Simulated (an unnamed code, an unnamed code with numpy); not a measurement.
# Ga4As3P (ordered alloy, x = 0.25, cubic ordering, run in its primitive cell, cell built by hand): Seebeck coefficient, 300 K against p-type doping, fitted and tested on a withheld row

The structure was built from a prototype and need not be the compound's stable phase.

System: Ga4As3P (ordered alloy, x = 0.25, cubic ordering, run in its primitive cell, cell built by hand), 1 P, 3 As and 4 Ga in the cell, space group P-43m. Cell as run: a = 5.611, b = 5.611, c = 5.611 Å, angles 90.0, 90.0, 90.0°, 8 atoms.

Method: DFT r2SCAN, scalar-relativistic, plane waves, PAW; PAW set soft_1 (unnamed code). Settings shared by all rows: cutoff 500 eV. The valence top is 3-fold degenerate, so holes have several branches whose masses depend on direction. Spin–orbit coupling, left out here, would split a branch off, which lowers the hole density of states and the p-type Seebeck coefficient. Semilocal functionals usually give gaps that are too small, and light masses that are too light along with them. Spin–orbit coupling is left out, which can shift and split bands of the heavier elements.

Boltzmann transport in rigid bands with a constant relaxation time, without phonon drag. Mean of the diagonal.

Results; the value marked ? is withheld:

```
p-type doping (cm⁻³)  Seebeck coefficient, 300 K (μV/K)
            1.000e17                              712.0
            1.000e18                              514.4
            3.000e18                              421.4
            1.000e19                              322.9
            3.000e19                                  ?
            1.000e20                              150.8
            3.000e20                               74.4
            1.000e21                               46.7
```

Q: Choose a law, fit it, and give the withheld Seebeck coefficient, 300 K (p-type doping = 3.000e19 cm⁻³).

**Law.** For a non-degenerate semiconductor the Seebeck coefficient moves by (k/e) ln 10 = 198 μV/K for each decade of carriers, a straight line in log10 n. Only rows with |S| over 200 μV/K (a picked bound, near the onset of degeneracy) and past any maximum of |S| are used. In symbols, S = c0 + c1 log10 n, with Seebeck coefficient, 300 K in μV/K.

**Fit.** Least squares on 4 rows: the means are 18.1193 for log10 n and 492.675 for the value; the sums about the means are Sxx = 2.17065 and Sxy = -423.098. So c1 = Sxy/Sxx = -194.918 and c0 = 492.675 − c1 × 18.1193 = 4024.44.

| p-type doping (cm⁻³) | log10 n | computed | fit | computed − fit |
| --- | --- | --- | --- | --- |
| 1.000e17 | 17 | 712.0 | 710.83 | 1.17 |
| 1.000e18 | 18 | 514.4 | 515.92 | -1.52 |
| 3.000e18 | 18.477 | 421.4 | 422.94 | -1.54 |
| 1.000e19 | 19 | 322.9 | 321.00 | 1.90 |

The slope is -195 μV/K a decade, 98 % of the non-degenerate 198.

**Prediction.** At p-type doping = 3.000e19 cm⁻³, log10 n = 19.477, so the law predicts 228.02 μV/K. The computed value is 239.0 μV/K, 10.98 above the prediction (4.8 % of it). The row lies beyond the fitted rows, so this is an extrapolation. The miss is 7.1 times the rms residual of the fit, 1.55.

So the prediction fails: the law follows the fitted rows but not this one.

Wall times in the study that this comes from, which may hold more runs than are used here (unnamed code, r2SCAN, Ga4As3P, 8 atoms, k-mesh 4×4×4, cutoff 500 eV), all on 4 threads of AMD EPYC (Zen 3), shared host:

| run | dense mesh | runs | wall time |
| --- | --- | --- | --- |
| SCF | – | 1 | 11 s |
| cell relaxation | – | 2 | 27 to 45 s each |
| SCF, dense-mesh levels and bands, from a saved state | 8×8×8 | 1 | 52 s |
| SCF and states at listed k-points, from a saved state | – | 1 | 2.2 min |

Each time is that of one step. Some steps read the files of earlier runs, which need not all be listed here.

[Launcher and loader lines and one remark on files are left out of these logs.]

[Logs are printed without paths, hosts, clocks, repeated set-up lines and the standing remarks that a program may print on its own settings, such as how far it seeks lower states.]

[Hosts, paths, dates, database ids (printed as entryN), source tags and the programs' standing remarks are cut or masked in the printed files.]
